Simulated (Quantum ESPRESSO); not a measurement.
# 2H-WSe2 on 2H-MoSe2, AA' stacking, stepped through the field along the normal, part 3 of 4

Aim: how the results for 2H-WSe2 on 2H-MoSe2, AA' stacking change with the field along the normal.

Quantum ESPRESSO 7.5; plane-wave DFT, PBE, GBRV ultrasoft pseudopotentials.

So far. Step 2 (Relaxing cell and ions of the reference):  The last row is no step: it is a fresh SCF in the final cell with a new plane-wave basis, +2 meV from the row before.

## Step 5: Bands along a path, 0 V/Å

Bands along a path place the edges.

Input file m0.bands.in:

```
&control
  prefix = 'm0.bands'
  outdir = './out'
  pseudo_dir = './pseudo'
  calculation = 'bands'
  tefield = .true.
  dipfield = .true.
/
&system
  ibrav = 0
  nat = 6
  ntyp = 3
  ecutwfc = 40
  ecutrho = 200
  occupations = 'smearing'
  smearing = 'fd'
  degauss = 0.002
  edir = 3
  emaxpos = 0.97
  eopreg = 0.04
  eamp = 0.0
  nbnd = 32
/
&electrons
  conv_thr = 1e-07
  mixing_beta = 0.4
  electron_maxstep = 120
  mixing_mode = 'local-TF'
/
ATOMIC_SPECIES
  Se  78.9710  se_pbe_v1.uspp.F.UPF
  Mo  95.9500  mo_pbe_v1.uspp.F.UPF
  W   183.8400  w_pbe_v1.2.uspp.F.UPF
CELL_PARAMETERS angstrom
  3.28337072300000 0.00000000000000 0.00000000000000
  -1.64168536100000 2.84348245600000 0.00000000000000
  0.00000000000000 0.00000000000000 27.47141160700000
ATOMIC_POSITIONS crystal
  Se  0.333333333300 0.666666666700 0.319957533600
  Mo  0.000000000000 0.000000000000 0.380873024700
  Se  0.333333333300 0.666666666700 0.441780568100
  Se  0.000000000000 0.000000000000 0.553935896100
  W   0.333333333300 0.666666666700 0.615320774700
  Se  0.000000000000 0.000000000000 0.676704818000
K_POINTS crystal_b
4
  0.0000000000 0.0000000000 0.0000000000 10
  0.5000000000 0.0000000000 0.0000000000 10
  0.3333333333 0.3333333333 0.0000000000 10
  0.0000000000 0.0000000000 0.0000000000 1
```

Run with:

```sh
> cp -r out/m0.scf.save out/m0.bands.save
> cp out/m0.scf.xml out/m0.bands.xml
> OMP_NUM_THREADS=1 mpirun -n 4 pw.x -nk 4 -in m0.bands.in > m0.bands.out
```

Log:

```text
[banner, memory and clock lines left out]
Program PWSCF v.7.5 starts

          URL

     Presently no symmetry can be used with electric field

     Atomic positions and unit cell read from directory:
     ./out/m0.bands.save/

     G-vector sticks info

     bravais-lattice index     =            0
     lattice parameter (alat)  =       6.2047  a.u.
     unit-cell volume          =    1730.8046 (a.u.)^3
     number of atoms/cell      =            6
     number of atomic types    =            3
     number of electrons       =        52.00
     number of Kohn-Sham states=           32
     kinetic-energy cutoff     =      40.0000  Ry
     charge density cutoff     =     200.0000  Ry
     Exchange-correlation= SLA  PW   PBE  PBE
                           (   1   4   3   4   0   0   0)

     celldm(1)=   6.204671  celldm(2)=   0.000000  celldm(3)=   0.000000
     celldm(4)=   0.000000  celldm(5)=   0.000000  celldm(6)=   0.000000

     crystal axes: (cart. coord. in units of alat)
               a(1) = (   1.000000   0.000000   0.000000 )
               a(2) = (  -0.500000   0.866025   0.000000 )
               a(3) = (   0.000000   0.000000   8.366832 )

     reciprocal axes: (cart. coord. in units 2 pi/alat)
               b(1) = (  1.000000  0.577350 -0.000000 )
               b(2) = (  0.000000  1.154701  0.000000 )
               b(3) = (  0.000000 -0.000000  0.119520 )

     PseudoPot. # 1 for Se read from file:
     ./pseudo/se_pbe_v1.uspp.F.UPF
     Pseudo is Ultrasoft + core correction, Zval =  6.0
     Generated by new atomic code, or converted to UPF format
     Using radial grid of  877 points,  6 beta functions with:
                l(1) =   0
                l(2) =   0
                l(3) =   1
                l(4) =   1
                l(5) =   2
                l(6) =   2
     Q(r) pseudized with  8 coefficients,  rinner =    1.300   1.300   1.300
                                                       1.300   1.300

     PseudoPot. # 2 for Mo read from file:
     ./pseudo/mo_pbe_v1.uspp.F.UPF
     Pseudo is Ultrasoft + core correction, Zval = 14.0
     Generated by new atomic code, or converted to UPF format
     Using radial grid of  889 points,  6 beta functions with:
                l(1) =   0
                l(2) =   0
                l(3) =   1
                l(4) =   1
                l(5) =   2
                l(6) =   2
     Q(r) pseudized with  6 coefficients,  rinner =    1.000   1.000   1.000
                                                       1.000   1.000

     PseudoPot. # 3 for W  read from file:
     ./pseudo/w_pbe_v1.2.uspp.F.UPF
     Pseudo is Ultrasoft + core correction, Zval = 14.0
     Generated by new atomic code, or converted to UPF format
     Using radial grid of  923 points,  8 beta functions with:
                l(1) =   0
                l(2) =   0
                l(3) =   0
                l(4) =   1
                l(5) =   1
                l(6) =   2
                l(7) =   2
                l(8) =   3
     Q(r) pseudized with  6 coefficients,  rinner =    1.350   1.350   1.350
                                                       1.350   1.350   1.350
                                                       1.350

     atomic species   valence    mass     pseudopotential
     Se                6.00    78.97100     Se( 1.00)
     Mo               14.00    95.95000     Mo( 1.00)
     W                14.00   183.84000     W ( 1.00)

     No symmetry found

   Cartesian axes

     site n.     atom                  positions (alat units)
         1        Se     tau(   1) = (   0.0000000   0.5773503   2.6770310  )
         2        Mo     tau(   2) = (   0.0000000   0.0000000   3.1867007  )
         3        Se     tau(   3) = (   0.0000000   0.5773503   3.6963038  )
         4        Se     tau(   4) = (   0.0000000   0.0000000   4.6346886  )
         5        W      tau(   5) = (   0.0000000   0.5773503   5.1482856  )
         6        Se     tau(   6) = (   0.0000000   0.0000000   5.6618756  )

     number of k points=    31  Fermi-Dirac smearing, width (Ry)=  0.0020
                       cart. coord. in units 2pi/alat
        k(    1) = (   0.0000000   0.0000000   0.0000000), wk =   0.0645161
        k(    2) = (   0.0500000   0.0288675   0.0000000), wk =   0.0645161
        k(    3) = (   0.1000000   0.0577350   0.0000000), wk =   0.0645161
        k(    4) = (   0.1500000   0.0866025   0.0000000), wk =   0.0645161
        k(    5) = (   0.2000000   0.1154701   0.0000000), wk =   0.0645161
        k(    6) = (   0.2500000   0.1443376   0.0000000), wk =   0.0645161
        k(    7) = (   0.3000000   0.1732051   0.0000000), wk =   0.0645161
        k(    8) = (   0.3500000   0.2020726   0.0000000), wk =   0.0645161
        k(    9) = (   0.4000000   0.2309401   0.0000000), wk =   0.0645161
        k(   10) = (   0.4500000   0.2598076   0.0000000), wk =   0.0645161
        k(   11) = (   0.5000000   0.2886751   0.0000000), wk =   0.0645161
        k(   12) = (   0.4833333   0.3175426   0.0000000), wk =   0.0645161
        k(   13) = (   0.4666667   0.3464102   0.0000000), wk =   0.0645161
        k(   14) = (   0.4500000   0.3752777   0.0000000), wk =   0.0645161
        k(   15) = (   0.4333333   0.4041452   0.0000000), wk =   0.0645161
        k(   16) = (   0.4166667   0.4330127   0.0000000), wk =   0.0645161
        k(   17) = (   0.4000000   0.4618802   0.0000000), wk =   0.0645161
        k(   18) = (   0.3833333   0.4907477   0.0000000), wk =   0.0645161
        k(   19) = (   0.3666667   0.5196152   0.0000000), wk =   0.0645161
        k(   20) = (   0.3500000   0.5484828   0.0000000), wk =   0.0645161
        k(   21) = (   0.3333333   0.5773503   0.0000000), wk =   0.0645161
        k(   22) = (   0.3000000   0.5196152   0.0000000), wk =   0.0645161
        k(   23) = (   0.2666667   0.4618802   0.0000000), wk =   0.0645161
        k(   24) = (   0.2333333   0.4041452   0.0000000), wk =   0.0645161
        k(   25) = (   0.2000000   0.3464102   0.0000000), wk =   0.0645161
        k(   26) = (   0.1666667   0.2886751   0.0000000), wk =   0.0645161
        k(   27) = (   0.1333333   0.2309401   0.0000000), wk =   0.0645161
        k(   28) = (   0.1000000   0.1732051   0.0000000), wk =   0.0645161
        k(   29) = (   0.0666667   0.1154701   0.0000000), wk =   0.0645161
        k(   30) = (   0.0333333   0.0577350   0.0000000), wk =   0.0645161
        k(   31) = (   0.0000000   0.0000000   0.0000000), wk =   0.0645161

     Dense  grid:    82373 G-vectors     FFT dimensions: (  27,  27, 240)

     Smooth grid:    59273 G-vectors     FFT dimensions: (  25,  25, 216)

     The potential is recalculated from file :
[...]
k = 0.4500 0.2598 0.0000 (  7388 PWs)   bands (ev):

   -71.7019 -58.6530 -36.0460 -35.9107 -35.8715 -32.9037 -32.7809 -32.7028
   -10.5554 -10.3845 -10.2868 -10.1771  -3.9827  -3.5049  -2.8385  -2.6566
    -1.9832  -1.5864  -0.6157  -0.5587   0.0549   0.2435   1.2222   1.3708
     1.3952   1.5427   4.1168   4.4436   4.7958   5.0406   5.5370   6.1635

          k = 0.5000 0.2887 0.0000 (  7388 PWs)   bands (ev):

   -71.7016 -58.6524 -36.0518 -35.9097 -35.8727 -32.9101 -32.7795 -32.7043
   -10.4830 -10.3256 -10.2518 -10.1499  -4.0819  -3.5916  -2.9092  -2.7316
    -1.9774  -1.5930  -0.6467  -0.5889   0.0537   0.2099   1.2944   1.4130
     1.4183   1.5748   4.1193   4.5088   4.8266   5.1629   5.5629   6.1734

          k = 0.4833 0.3175 0.0000 (  7412 PWs)   bands (ev):

   -71.7016 -58.6523 -36.0510 -35.9096 -35.8746 -32.9092 -32.7793 -32.7062
   -10.4769 -10.3204 -10.2478 -10.1464  -4.0657  -3.5764  -2.9077  -2.7344
    -1.9723  -1.5893  -0.6603  -0.6182   0.0543   0.2220   1.0976   1.2517
     1.5482   1.6727   4.1243   4.5147   4.8192   5.1744   5.5869   6.0944

          k = 0.4667 0.3464 0.0000 (  7412 PWs)   bands (ev):

   -71.7015 -58.6521 -36.0486 -35.9092 -35.8795 -32.9065 -32.7788 -32.7117
   -10.4588 -10.3052 -10.2360 -10.1359  -4.0172  -3.5308  -2.9045  -2.7431
    -1.9578  -1.5790  -0.7094  -0.6823   0.0538   0.2492   0.7839   0.9745
     1.6650   1.7806   4.1333   4.5357   4.7976   5.2042   5.6487   5.9048

          k = 0.4500 0.3753 0.0000 (  7420 PWs)   bands (ev):

   -71.7014 -58.6518 -36.0446 -35.9086 -35.8873 -32.9020 -32.7781 -32.7205
   -10.4299 -10.2811 -10.2172 -10.1192  -3.9376  -3.4560  -2.9031  -2.7579
    -1.9356  -1.5644  -0.8073  -0.7340   0.0467   0.2710   0.4189   0.6406
     1.7434   1.8630   4.1307   4.5787   4.7601   5.2441   5.5984   5.8061

          k = 0.4333 0.4041 0.0000 (  7402 PWs)   bands (ev):

   -71.7012 -58.6514 -36.0392 -35.9078 -35.8974 -32.8959 -32.7772 -32.7322
   -10.3918 -10.2496 -10.1928 -10.0976  -3.8287  -3.3538  -2.9088  -2.7785
    -1.9083  -1.5489  -0.9101  -0.7842  -0.0232   0.0654   0.2440   0.3167
     1.8013   1.9317   4.1035   4.6280   4.7199   5.2586   5.3925   5.8705

          k = 0.4167 0.4330 0.0000 (  7388 PWs)   bands (ev):

   -71.7010 -58.6509 -36.0325 -35.9096 -35.9070 -32.8883 -32.7762 -32.7461
   -10.3473 -10.2133 -10.1643 -10.0727  -3.6935  -3.2269  -2.9272  -2.8033
    -1.8790  -1.5373  -0.9963  -0.8373  -0.3974  -0.1378   0.0355   0.2844
     1.8548   1.9987   4.0492   4.5704   4.7779   5.0779   5.4100   5.7250

          k = 0.4000 0.4619 0.0000 (  7370 PWs)   bands (ev):

   -71.7008 -58.6505 -36.0245 -35.9230 -35.9061 -32.8793 -32.7751 -32.7616
   -10.2996 -10.1751 -10.1342 -10.0466  -3.5365  -3.0827  -2.9563  -2.8316
    -1.8508  -1.5371  -1.0589  -0.9518  -0.7085  -0.5062   0.0021   0.2493
     1.9135   2.0726   3.9732   4.4491   4.8350   4.9301   5.4998   5.5474

          k = 0.3833 0.4907 0.0000 (  7356 PWs)   bands (ev):

   -71.7006 -58.6500 -36.0157 -35.9370 -35.9053 -32.8693 -32.7778 -32.7740
   -10.2528 -10.1386 -10.1052 -10.0217  -3.3651  -3.0201  -2.9006  -2.8596
    -1.8314  -1.5718  -1.2139  -1.1217  -0.8482  -0.7736  -0.0262   0.1945
     1.9800   2.1564   3.8851   4.3084   4.7039   5.0181   5.4064   5.6077

          k = 0.3667 0.5196 0.0000 (  7370 PWs)   bands (ev):

   -71.7005 -58.6496 -36.0062 -35.9511 -35.9047 -32.8588 -32.7935 -32.7732
   -10.2119 -10.1076 -10.0806 -10.0005  -3.1946  -3.0566  -2.8997  -2.7256
    -1.8591  -1.6922  -1.3877  -1.2736  -0.9599  -0.8181  -0.0446   0.1260
     2.0481   2.2442   3.7988   4.1708   4.5972   5.1194   5.3121   5.7121

          k = 0.3500 0.5485 0.0000 (  7386 PWs)   bands (ev):

   -71.7004 -58.6494 -35.9972 -35.9633 -35.9044 -32.8490 -32.8067 -32.7726
   -10.1827 -10.0860 -10.0640  -9.9858  -3.0990  -3.0422  -2.9266  -2.5669
    -2.0032  -1.8002  -1.4652  -1.3876  -0.9574  -0.8419  -0.0417   0.0543
     2.1033   2.3175   3.7325   4.0649   4.5368   5.1957   5.2598   5.7926

          k = 0.3333 0.5774 0.0000 (  7398 PWs)   bands (ev):

   -71.7003 -58.6493 -35.9926 -35.9692 -35.9043 -32.8443 -32.8127 -32.7724
   -10.1716 -10.0779 -10.0580  -9.9803  -3.1078  -2.9875  -2.9387  -2.4880
    -2.0938  -1.8551  -1.4871  -1.4098  -0.9414  -0.8570  -0.0157   0.0007
     2.1257   2.3480   3.7068   4.0238   4.5184   5.2322   5.2375   5.8241

          k = 0.3000 0.5196 0.0000 (  7384 PWs)   bands (ev):

   -71.7005 -58.6497 -36.0031 -35.9532 -35.9050 -32.8553 -32.7957 -32.7734
   -10.2261 -10.1176 -10.0866 -10.0053  -3.1348  -3.0376  -2.8781  -2.6827
    -1.8417  -1.6414  -1.5113  -1.3013  -1.0080  -0.8165  -0.0253   0.1506
     2.0294   2.2213   3.8053   4.1750   4.5713   5.0875   5.2899   5.6924

          k = 0.2667 0.4619 0.0000 (  7356 PWs)   bands (ev):

   -71.7012 -58.6512 -36.0097 -35.9290 -35.9075 -32.8624 -32.7768 -32.7687
   -10.3997 -10.2520 -10.1810 -10.0814  -3.2368  -2.8755  -2.7926  -2.6732
    -1.7267  -1.5196  -1.2370  -1.1031  -0.9496  -0.7758   0.1554   0.3866
     1.8197   1.9639   3.9523   4.3830   4.6811   4.7953   5.3093   5.4403

          k = 0.2333 0.4041 0.0000 (  7378 PWs)   bands (ev):

   -71.7023 -58.6538 -36.0037 -35.9123 -35.9050 -32.8552 -32.7828 -32.7416
   -10.6812 -10.4868 -10.3331 -10.2048  -3.1414  -2.8269  -2.4453  -2.3229
    -1.8761  -1.5285  -1.2190  -0.8803  -0.6056  -0.4198   0.4561   0.6453
     1.6335   1.7512   3.8496   4.3861   4.5140   4.7642   5.1326   5.3963

          k = 0.2000 0.3464 0.0000 (  7402 PWs)   bands (ev):

   -71.7038 -58.6574 -35.9844 -35.9189 -35.8828 -32.8330 -32.7911 -32.7162
   -11.0338 -10.7941 -10.5224 -10.3637  -2.8980  -2.6537  -2.1533  -1.9557
    -1.7960  -1.5750  -1.2024  -0.8134  -0.0887   0.0434   0.7680   0.8906
     1.5071   1.6266   3.6431   4.1710   4.4281   4.6751   4.9848   5.3094

          k = 0.1667 0.2887 0.0000 (  7408 PWs)   bands (ev):

   -71.7056 -58.6617 -35.9539 -35.9267 -35.8633 -32.8009 -32.7984 -32.6939
   -11.4113 -11.1314 -10.7255 -10.5387  -2.8909  -2.3760  -2.1762  -1.6689
    -1.4372  -1.2235  -0.9480  -0.6361   0.3391   0.4250   0.9874   1.1273
     1.4176   1.5414   3.6239   4.0989   4.3868   4.5339   4.8378   5.1735

          k = 0.1333 0.2309 0.0000 (  7390 PWs)   bands (ev):

   -71.7075 -58.6663 -35.9350 -35.9169 -35.8467 -32.8114 -32.7564 -32.6753
   -11.7718 -11.4584 -10.9205 -10.7098  -3.2052  -2.5037  -1.6984  -1.3439
    -1.1758  -0.7046  -0.3868  -0.2568   0.5222   0.5490   1.0906   1.3151
     1.4618   1.5888   3.8182   4.2074   4.4470   4.5114   4.7873   5.0398

          k = 0.1000 0.1732 0.0000 (  7381 PWs)   bands (ev):

   -71.7093 -58.6706 -35.9429 -35.8790 -35.8338 -32.8213 -32.7133 -32.6607
   -12.0827 -11.7430 -11.0894 -10.8598  -3.5534  -2.7785  -1.0997  -0.9445
    -0.8628  -0.2892   0.2171   0.2853   0.4090   0.4236   1.1222   1.3922
     1.6041   1.8786   4.1611   4.3639   4.6079   4.7103   4.9228   4.9953

          k = 0.0667 0.1155 0.0000 (  7401 PWs)   bands (ev):

   -71.7108 -58.6741 -35.9493 -35.8466 -35.8246 -32.8294 -32.6761 -32.6504
   -12.3206 -11.9618 -11.2190 -10.9758  -3.8401  -3.0273  -0.7011  -0.5335
    -0.4133   0.1152   0.2201   0.2358   0.6863   0.7799   1.1251   1.3639
     1.6825   2.1825   4.6144   4.6330   4.8684   4.9746   5.0345   5.2151

          k = 0.0333 0.0577 0.0000 (  7423 PWs)   bands (ev):

   -71.7118 -58.6764 -35.9535 -35.8250 -35.8191 -32.8347 -32.6510 -32.6441
   -12.4695 -12.0992 -11.3001 -11.0489  -4.0254  -3.1938  -0.5196  -0.1139
    -0.0792   0.0872   0.0983   0.5071   0.9542   1.0824   1.1162   1.2433
     1.6943   2.3609   4.9175   5.0830   5.1199   5.1935   5.2119   5.2675

          k = 0.0000 0.0000 0.0000 (  7401 PWs)   bands (ev):

   -71.7122 -58.6772 -35.9548 -35.8171 -35.8171 -32.8365 -32.6421 -32.6421
   -12.5202 -12.1460 -11.3277 -11.0738  -4.0892  -3.2520  -0.4512   0.0397
     0.0397   0.0495   0.0495   0.7502   1.0382   1.0382   1.1778   1.1778
     1.6896   2.4117   5.0589   5.0589   5.2644   5.2644   5.3467   5.3467

     XML data file, pseudopotentials, collected wavefunctions

                                        0.00s GPU  (     688 calls)
[key lines of the parts left out:]
Dipole field          0.0000 Ry au,
```

Wall time 62 s (4 MPI ranks of Arm Neoverse V1, shared host); peak memory 0.45 GiB; 4.1 min of CPU time.

Band numbers count within the set of bands kept for display. The electronic bands at the labelled points (eV, zero at the highest filled level of the SCF mesh; v1 is the highest filled band, c1 the lowest empty one):

| point | v4 | v3 | v2 | v1 | c1 | c2 | c3 | c4 |
| --- | --- | --- | --- | --- | --- | --- | --- | --- |
| Γ | -1.23 | -1.23 | -0.72 | 0.00 | 2.65 | 2.65 | 2.85 | 2.85 |
| halfway | -1.58 | -1.51 | -1.11 | -1.02 | 1.50 | 1.96 | 2.01 | 2.36 |
| M | -1.12 | -1.00 | -0.99 | -0.84 | 1.71 | 2.10 | 2.41 | 2.75 |
| halfway | -2.38 | -2.13 | -0.56 | -0.41 | 1.64 | 2.16 | 2.37 | 2.67 |
| K | -2.43 | -2.41 | -0.29 | -0.06 | 1.30 | 1.61 | 2.11 | 2.82 |
| halfway | -1.42 | -1.28 | -0.99 | -0.87 | 1.21 | 1.69 | 1.98 | 2.12 |
| Γ | -1.23 | -1.23 | -0.72 | 0.00 | 2.65 | 2.65 | 2.85 | 2.85 |

Along this path the valence top lies at Γ and the conduction bottom between K and Γ.

## Step 6: Self-consistent run, 0.05 V/Å

Input file m1.scf.in:

```
&control
  prefix = 'm1.scf'
  outdir = './out'
  pseudo_dir = './pseudo'
  calculation = 'scf'
  tprnfor = .true.
  tefield = .true.
  dipfield = .true.
/
&system
  ibrav = 0
  nat = 6
  ntyp = 3
  ecutwfc = 40
  ecutrho = 200
  occupations = 'smearing'
  smearing = 'fd'
  degauss = 0.002
  edir = 3
  emaxpos = 0.97
  eopreg = 0.04
  eamp = 0.00097235
  nbnd = 32
/
&electrons
  conv_thr = 1e-09
  mixing_beta = 0.4
  electron_maxstep = 120
  mixing_mode = 'plain'
  startingpot = 'file'
/
ATOMIC_SPECIES
  Se  78.9710  se_pbe_v1.uspp.F.UPF
  Mo  95.9500  mo_pbe_v1.uspp.F.UPF
  W   183.8400  w_pbe_v1.2.uspp.F.UPF
CELL_PARAMETERS angstrom
  3.28337072300000 0.00000000000000 0.00000000000000
  -1.64168536100000 2.84348245600000 0.00000000000000
  0.00000000000000 0.00000000000000 27.47141160700000
ATOMIC_POSITIONS crystal
  Se  0.333333333300 0.666666666700 0.319957533600
  Mo  0.000000000000 0.000000000000 0.380873024700
  Se  0.333333333300 0.666666666700 0.441780568100
  Se  0.000000000000 0.000000000000 0.553935896100
  W   0.333333333300 0.666666666700 0.615320774700
  Se  0.000000000000 0.000000000000 0.676704818000
K_POINTS automatic
  12 12 1 0 0 0
```

Run with:

```sh
> cp -r out/m0.scf.save out/m1.scf.save
> OMP_NUM_THREADS=1 mpirun -n 4 pw.x -nk 4 -in m1.scf.in > m1.scf.out
```

Log:

```text
[banner, memory and clock lines left out]
Program PWSCF v.7.5 starts
[...]
number of electrons       =        52.00
     number of Kohn-Sham states=           32
     kinetic-energy cutoff     =      40.0000  Ry
     charge density cutoff     =     200.0000  Ry
[...]
number of k points=    74  Fermi-Dirac smearing, width (Ry)=  0.0020
[...]
Dense  grid:    82373 G-vectors     FFT dimensions: (  27,  27, 240)
[...]
The initial density is read from file :
[...]
negative rho (up, down):  6.857E-02 0.000E+00
[...]
Starting wfcs are   42 randomized atomic wfcs
[...]
negative rho (up, down):  6.863E-02 0.000E+00
[...]
estimated scf accuracy    <       0.00650093 Ry
[...]
negative rho (up, down):  6.863E-02 0.000E+00
[...]
estimated scf accuracy    <       0.10219293 Ry
[...]
negative rho (up, down):  6.863E-02 0.000E+00
[...]
estimated scf accuracy    <       0.00007031 Ry
[...]
negative rho (up, down):  6.862E-02 0.000E+00
[...]
estimated scf accuracy    <       0.00002961 Ry
[...]
negative rho (up, down):  6.861E-02 0.000E+00
[...]
estimated scf accuracy    <       0.00000442 Ry
[...]
negative rho (up, down):  6.859E-02 0.000E+00
[...]
estimated scf accuracy    <       0.00000132 Ry
[...]
negative rho (up, down):  6.859E-02 0.000E+00
[...]
estimated scf accuracy    <       0.00000030 Ry
[...]
negative rho (up, down):  6.858E-02 0.000E+00
[...]
estimated scf accuracy    <       0.00000018 Ry
[...]
negative rho (up, down):  6.857E-02 0.000E+00
[...]
estimated scf accuracy    <          3.9E-09 Ry
[...]
negative rho (up, down):  6.857E-02 0.000E+00
[...]
estimated scf accuracy    <          7.0E-09 Ry
[...]
negative rho (up, down):  6.857E-02 0.000E+00
[...]
Computed dipole along edir(3) :
        Dipole                0.0596 Ry au,          0.1515 Debye
        Dipole field          0.0004 Ry au,
        E field amplitude [Ha a.u.]:  9.7235E-04
        Potential amp.        0.0538 Ry
        Total length         49.8369 bohr
[...]
the Fermi energy is     2.9898 ev
!    total energy              =    -473.15378900 Ry
     estimated scf accuracy    <          7.5E-10 Ry
     smearing contrib. (-TS)   =      -0.00000000 Ry
     internal energy E=F+TS    =    -473.15378900 Ry
[...]
one-electron contribution =   -2960.79796206 Ry
     hartree contribution      =    1486.60215660 Ry
     xc contribution           =    -179.59990703 Ry
     ewald contribution        =    1180.64201361 Ry
     electric field correction =      -0.00009011 Ry
     convergence has been achieved in  11 iterations
     negative rho (up, down):  6.857E-02 0.000E+00
[...]
Total force =     0.007743     Total SCF correction =     0.000183
[...]
```

Run time: 2.5 min. Hardware: 4 MPI ranks; peak memory 1.1 GiB.

This step gave:

- free energy: -6437.5853 eV
- Fermi energy: 2.990 eV
- dipole along the normal: 0.03154 e·Å
- valence top, on the run's zero: 2.421 eV
- conduction bottom, on the run's zero: 3.622 eV
- gap by band count: 1.200 eV

[end of part 3 of 4]

[Logs are printed without paths, hosts, clocks, repeated set-up lines and the standing remarks that a program may print on its own settings, such as how far it seeks lower states.]

[Hosts, paths, dates, database ids (printed as entryN), source tags and the programs' standing remarks are cut or masked in the printed files.]

[Maps of the electrostatic potential energy from the unnamed code leave out the sawtooth potential of an applied field or a dipole correction, so their vacuum need not be flat; planar profiles and work functions include it.]
